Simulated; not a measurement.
# Quasiparticle gap of P (aligned bilayer), part 2 of 2

Aim: the quasiparticle gap of P (aligned bilayer), starting from PBE.

PBE, then G0W0 on it, plane waves, PAW. Known limits of the many-body steps: finite bands, screening cutoff and k mesh; no spin-orbit coupling in G0W0.

So far. Step 3 (The PBE band structure): Over mesh and path the gap is 1.437 eV, from k = (0.133, 0.133, 0.000) to k = (0.350, 0.000, 0.000). The least direct gap found is 1.725 eV, at k = (0.300, 0.000, 0.000). On the 6×6×1 mesh alone the same run gives 1.481 eV, so that mesh misses an edge of PBE: 1.481 − 1.437 = +0.044 eV.

## 4. One-shot GW

G0W0 replaces the xc potential by a self-energy built once from the orbitals of the start. Levels are corrected in the window of bands that the input names, at points of the mesh.

This step: G0W0 on PBE, plane waves, PAW; PAW set soft_1.

File input.yaml:

```yaml
crystal:
  lattice:
    - [3.27, 0.0, 0.0]
    - [-1.635, 2.8319030704, 0.0]
    - [0.0, 0.0, 36.0]
  atoms:
    - { symbol: P, position: [0.3333333333, 0.6666666667, 0.4456381787] }
    - { symbol: P, position: [0.6666666667, 0.3333333333, 0.4111397923] }
    - { symbol: P, position: [0.6666666667, 0.3333333333, 0.5888602077] }
    - { symbol: P, position: [0.3333333333, 0.6666666667, 0.5543618213] }
  periodic: [true, true, false]
kpoints:
  mp_grid: { grid: [6, 6, 1] }
hamiltonian:
  xc: pbe
  pseudopotentials: { kind: paw, paw: { folder: soft_1 } }
scf:
  occupations: { method: fixed }
  convergence: { dr2_threshold: 1.0e-10 }
gw:
  n_empty_bands: 308
  ecut_chi: 72.0
  qp_bands: [v2, c2]
  qp_kpoints: band_edges
  screening: { model: contour_deformation }
```

Started as:

```console
dft run input.yaml --threads 32 --pin off --max-ram 82944MiB --backend cuda --events-out ev --progress --plain --runs-dir out --devices 1 --max-vram 78GiB
```

Numbers of over 12 decimals in the logs are rounded to 6 here.

What it wrote:

```text
GPUs: using 1 of 1 available (devices: 1).
[...]
GPU FFT provider: cuFFT
GPU libraries: cuBLAS 13.8.1, cuFFT 12.4.0, cuSOLVER 12.3.2
[...]
Crystal: 4 atoms, lattice volume = 333.372 Å³
Basis set: ecut = 420 eV, 6625 PW (Γ)
Bands: 14, of which v1, the nominal top of the filled ones, is band 10 counted from 1 (9 counted from 0)
Symmetry: 12 space group operations
[...]
k-points: 7 of 36 (time reversal used)
[...]
GPU buffer pool allocated for 139968 grid points (all kernels)
[...]
SCF iter   1: F=—  HF=-3022.769536 eV  |F-HF|=—  |Δ(HF+E_count)|=         —  Δρ=1.87e-2  dr2=8.79e-1  ethr=3.10e-3  ⟨swp⟩=8.0  Hψ=763  notcnv=0  defer=12
[...]
SCF iter  12: F=-3022.561967 eV  HF=-3022.561967 eV  |F-HF|=4.09e-12  |Δ(HF+E_count)|=  6.68e-11  Δρ=4.69e-8  dr2=7.72e-12  ethr=1.00e-12  ⟨swp⟩=12.3  Hψ=800  notcnv=0
SCF 1 converged in 12 iterations: F = -3022.561967 eV  dr2 = 7.72e-12
[...]
NSCF: frozen V_eff on 7 k-points
the band table was solved once the SCF had ended and its energy, with any forces and stress, was formed, with the checks that follow a solve (954 applications of the Hamiltonian). They found nothing against the state; the energy, forces and stress were not computed again (output.eigenvalues in the input reference)
[...]
G₀W₀ screening: q 1/7
[... further progress lines ...]
SCF converged after 12 iterations
Free energy (F): -3022.561967 eV
[...]
Internal energy: -3022.561967 eV  (E = F + TS)
E sigma→0 (E₀):  -3022.561967 eV
Fermi energy:    -5.861246 eV
[...]
--- Band table (eV; the first three rows and the last of 7) ---
  k-point 0: bands = [... 6 lower, -6.2757, -6.2651, -6.2651, -6.1069, -2.3562, -2.2840, -2.2573, -2.2573]
  k-point 1: bands = [... 6 lower, -7.0690, -7.0572, -6.7749, -5.9160, -3.2746, -3.1871, -1.3067, -1.2526]
  k-point 2: bands = [... 6 lower, -8.0721, -8.0594, -6.6803, -6.2149, -4.3805, -4.0896, -2.2823, -1.8053]
  k-point 6: bands = [... 6 lower, -8.1637, -7.9393, -7.8675, -7.6749, -4.1816, -3.8726, -1.0363, -0.9582]
--- G₀W₀: contour deformation, 6 samples at zero and on the imaginary axis and 1 off it, 36 q-points, 308 empty bands' worth ---
  eigenvalues of the whole cell's RPA ε∞ on this k-mesh (on a slab, of 1 + 4πα/V) = 1.2015, 4.1091, 4.1091; static W/v taken at q = 0 is 0.421631
  gw.qp_kpoints: band_edges: 6 of 7 stored k-points solved, in 1 pass; an edge of the gap read off the rows below is read off those points alone
    valence top: of the k-points left out ik 5 came nearest to being solved in a further pass, in band 9 (counted from 1, as in the quasiparticle table): it holds the edge there only if its correction is more favourable than any solved in that band by at least 1.114 eV; those differ by 0.335 eV
    conduction bottom: of the k-points left out ik 5 came nearest to being solved in a further pass, in band 11 (counted from 1, as in the quasiparticle table): it holds the edge there only if its correction is more favourable than any solved in that band by at least 0.999 eV; those differ by 0.317 eV
    ik  band        ε_KS         Σx   Σc(E_QP)       V_xc       Z   E_QP_lin       E_QP  E_QP is
     0     9     -6.2651   -16.7221     1.3465   -15.1093  0.7459    -6.5327    -6.5315  root
     0    10     -6.1069   -14.4061     1.6666   -12.1959  0.7288    -6.6581    -6.6505  root
     0    11     -2.3562    -9.7557    -4.3305   -14.9182  0.7438    -1.5120    -1.5242  root
     0    12     -2.2840    -9.7512    -4.3872   -14.9950  0.7416    -1.4155    -1.4275  root
     1     9     -6.7749   -14.0777     1.9281   -11.5487  0.7154    -7.3948    -7.3757  root
     1    10     -5.9160   -14.7044     1.5540   -12.6411  0.7314    -6.4311    -6.4253  root
     1    11     -3.2746    -8.7352    -3.8798   -13.3196  0.7417    -2.5596    -2.5701  root
     1    12     -3.1871    -8.6823    -3.9362   -13.3380  0.7399    -2.4578    -2.4677  root
     2     9     -6.6803   -15.3723     1.8351   -13.0311  0.7185    -7.1954    -7.1864  root
     2    10     -6.2149   -15.6593     1.5267   -13.7074  0.7273    -6.6441    -6.6401  root
     2    11     -4.3805    -7.9691    -3.4577   -11.9923  0.7570    -3.8092    -3.8150  root
     2    12     -4.0896    -8.2024    -3.5592   -12.3702  0.7528    -3.4734    -3.4811  root
     3     9     -7.7087   -15.1942     2.0775   -12.6252  0.7078    -8.2119    -8.2001  root
     3    10     -7.3802   -15.3374     1.8833   -13.0020  0.7134    -7.8379    -7.8323  root
     3    11     -4.2227    -7.8935    -3.6876   -12.2012  0.7570    -3.5948    -3.6025  root
     3    12     -4.1072    -7.8931    -3.7446   -12.2768  0.7557    -3.4596    -3.4682  root
     4     9     -6.4983   -14.8699     1.7872   -12.5405  0.7222    -7.0497    -7.0404  root
     4    10     -5.8612   -15.4812     1.5152   -13.5118  0.7309    -6.3197    -6.3154  root
     4    11     -2.8391    -8.1207    -3.7061   -12.4085  0.7477    -2.2483    -2.2575  root
     4    12     -2.4621    -8.2560    -3.8996   -12.7953  0.7393    -1.8069    -1.8225  root
     6     9     -7.8675   -16.2474     2.3274   -13.4620  0.6935    -8.3326    -8.3254  root
     6    10     -7.6749   -16.2795     2.1793   -13.6685  0.7066    -8.1140    -8.1065  root
     6    11     -4.1816    -7.0484    -3.3840   -10.9473  0.7531    -3.6619    -3.6667  root
     6    12     -3.8726    -7.3184    -3.5128   -11.3988  0.7475    -3.2982    -3.3050  root
```

The job ended after 6.6 s (1 × NVIDIA GB200 (shared by 2 runs) with 32 threads of Arm Neoverse V2, shared host; peak memory 1.6 GiB).

Numbers from this step:

| Item | Value |
| --- | --- |
| bands summed | 318 |
| plane waves in the screening matrix | 445 |
| q-points in the mesh | 36 |
| G0W0 gap over the corrected points | 2.500 eV |
| k of the valence top | 0.1667, 0.1667, 0 |
| k of the conduction bottom | 0, 0.3333, 0 |
| starting gap on the mesh | 1.481 eV |
| Z at the valence top | 0.7309 |
| Z at the conduction bottom | 0.7570 |
| least direct G0W0 gap over the corrected points | 2.825 eV |

Over 6 of 7 irreducible mesh points the G0W0 gap is 2.500 eV, from k = (0.167, 0.167, 0.000) to k = (0.000, 0.333, 0.000). The PBE gap of this run on the mesh is 1.481 eV. The two states that bound the G0W0 gap lie that far apart at the start, so the correction of the gap is 2.500 − 1.481 = +1.019 eV.

Labels follow the order of the start: v1 is the top filled band, c1 the lowest empty one; levels that stay degenerate share a row, the window can cut a multiplet, doubted levels are not marked in this list, bands outside the window were not corrected, and the list may be a part of the corrected levels. The levels before and after the correction (eV, zero at the valence-band top of each column):

```csv
,conduction bottom,valence top
Kohn-Sham,1.48,0.00
G0W0,2.50,0.00
```

```csv
,level,occupation,energy (eV)
Kohn-Sham,(0 0.333 0) v2,2,-0.819
Kohn-Sham,(0 0.333 0) v1,2,-0.354
Kohn-Sham,(0 0.333 0) c1,0,1.481
Kohn-Sham,(0 0.333 0) c2,0,1.772
Kohn-Sham,(0.167 0.167 0) v2,2,-0.637
Kohn-Sham,(0.167 0.167 0) v1,2,0.000
Kohn-Sham,(0.167 0.167 0) c1,0,3.022
Kohn-Sham,(0.167 0.167 0) c2,0,3.399
G0W0,(0 0.333 0) v2,2,-0.871
G0W0,(0 0.333 0) v1,2,-0.325
G0W0,(0 0.333 0) c1,0,2.500
G0W0,(0 0.333 0) c2,0,2.834
G0W0,(0.167 0.167 0) v2,2,-0.725
G0W0,(0.167 0.167 0) v1,2,0.000
G0W0,(0.167 0.167 0) c1,0,4.058
G0W0,(0.167 0.167 0) c2,0,4.493
```

The parts of the quasiparticle energy for the two states that bound the G0W0 gap, in eV on the run's own scale (QP = start + Σx + Σc − Vxc, with Σc at the quasiparticle energy):

```csv
edge,k,band,start,Σx,Σc,Vxc,Z,QP
valence top,"(0.167, 0.167, 0.000)",10,−5.861,−15.481,1.515,−13.512,0.731,−6.315
conduction bottom,"(0.000, 0.333, 0.000)",11,−4.380,−7.969,−3.458,−11.992,0.757,−3.815
```

## 5. The runs together

Each gap is the least one over the points named; times are wall times on shared hosts, not benchmarks. A G0W0 time includes the run's own self-consistent start.

```csv
level,mesh,"files, cutoff","bands summed, screening",points,gap (eV),valence top,conduction bottom,least direct gap (eV),time
PBE,6×6×1,"soft_1 PAW, 420 eV",-,mesh and path,1.437,"(0.133, 0.133, 0.000)","(0.350, 0.000, 0.000)",1.725,1.9 s
G0W0@PBE,6×6×1,"soft_1 PAW, 420 eV","318, 72 eV",6 of 7 irreducible mesh points,2.500,"(0.167, 0.167, 0.000)","(0.000, 0.333, 0.000)",2.825,6.6 s
```

## 6. What came out

```yaml
pbe_gap_over_mesh_and_path: 1.437 eV, from k = (0.133, 0.133, 0.000) to k = (0.350, 0.000, 0.000)
g0w0_pbe_gap_over_6_of_7_irreducible_mesh_points: 2.500 eV, from k = (0.167, 0.167, 0.000) to k = (0.000, 0.333, 0.000)
gw_settings: 6×6×1 mesh, 308 empty bands, screening to 72 eV, PAW set soft_1 files
known_limits: finite bands, screening cutoff and k mesh; no spin-orbit coupling in G0W0
```

In words: Over 6 of 7 irreducible mesh points the G0W0 gap is 2.500 eV, from k = (0.167, 0.167, 0.000) to k = (0.000, 0.333, 0.000). The PBE gap of this run on the mesh is 1.481 eV. The two states that bound the G0W0 gap lie that far apart at the start, so the correction of the gap is 2.500 − 1.481 = +1.019 eV. The valence state moves by −6.315 − (−5.861) = −0.454 eV and the conduction state by −3.815 − (−4.380) = +0.565 eV, on the run's own scale; how far single levels stand from their limit in bands is not shown. Over mesh and path, PBE puts the valence top at k = (0.133, 0.133, 0.000) and conduction bottom at k = (0.350, 0.000, 0.000), where no G0W0 correction was computed. The G0W0 gap over the whole zone is therefore not known from this run; at its settings it can only be equal to or under the 2.500 eV found, and no correction is carried over from another point. For the start itself the gap is 1.437 eV over mesh and path and 1.481 eV on the mesh of the G0W0 run. No second run with other bands and screening cutoff is shown, so the distance to the basis limit is not known. The G0W0 runs are scalar-relativistic. No pair of G0W0 runs that differ in the mesh alone is shown (6×6×1 is a supercell whose nearest images lie 20 Å apart), so the error from the mesh is not known here. G0W0 is shown with one set of atomic data (soft_1 PAW), so the error from the files is not known here.

[Paths, hosts, dates, memory and timing lines, banners, echoed tables and standing remarks are left out of the program output.]

[Logs are printed without paths, hosts, clocks, repeated set-up lines and the standing remarks that a program may print on its own settings, such as how far it seeks lower states.]

[Runs of the session that timed out or met a known fault of the program may be left out.]

[Cells called generated may have been cut or substituted from an entry of the Crystallography Open Database or the Materials Project.]

[Hosts, paths, dates, database ids (printed as entryN), source tags and the programs' standing remarks are cut or masked in the printed files.]
